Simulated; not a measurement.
Structural relaxation of C(111) slab, H on the bottom face (45 atoms). The cell holds 45 atoms: 36 C and 9 H. Cell: a = 7.567 Å, b = 7.567 Å, c = 15.664 Å, α = 90.0°, β = 90.0°, γ = 120.0°. It derives from C (diamond-structure). diamond-structure C (a = 3.567 A), (111) slab of 4 atomic planes, 3 x 3 surface cells, H on the broken bonds of the bottom face, 12 A of vacuum; displaced by a Gaussian of 0.02 A; then relaxed. Regions: slab, 36 atoms (36 C); hydrogen, 9 atoms (9 H). Vacuum lies along c. The calculation used Kohn-Sham DFT, PBE+D4, PAW (set soft_2), plane waves, with cutoff 420 eV, 2×2×1 k-mesh, Fermi-Dirac occupations, smearing width 0.05 eV, threads 4, repeats 1×1×1 in one of its runs. The energy change in the relaxation is -103.6 meV/atom, the r.m.s. displacement is 0.08 Å and the largest displacement is 0.166 Å. The free energy per atom is -203.6061 eV/atom, the r.m.s. force component is 0.8471 eV/Å and the wall time of the 5 DFT runs is 82 s. It took 5 runs, 82 s in all on 4 threads of Arm Neoverse V2, shared host (the runs of this entry). Relaxation lowers the energy by 104 meV/atom and moves atoms by 0.08 Å r.m.s.; the r.m.s. force component goes from 1.8 to 0.85 eV/Å, held atoms included. By the final cutoffs no bond was broken or made. First to last step the energy falls by 4.661 eV; the largest move, 0.17 Å, is that of C12. The program's warnings: xc potential rough in thin density. 21 levels are partly filled, by over 2 % (on the run's k-points): no clear gap opens at this level. Levels of broken or missing bonds inside a gap of the host would look the same. The main run has no spin polarisation, so any moments at edges, vacancies or dangling bonds can't form in it. The electron count is odd and the run has no spin polarisation.

[Hosts, paths, dates, database ids (printed as entryN), source tags and the programs' standing remarks are cut or masked in the printed files.]
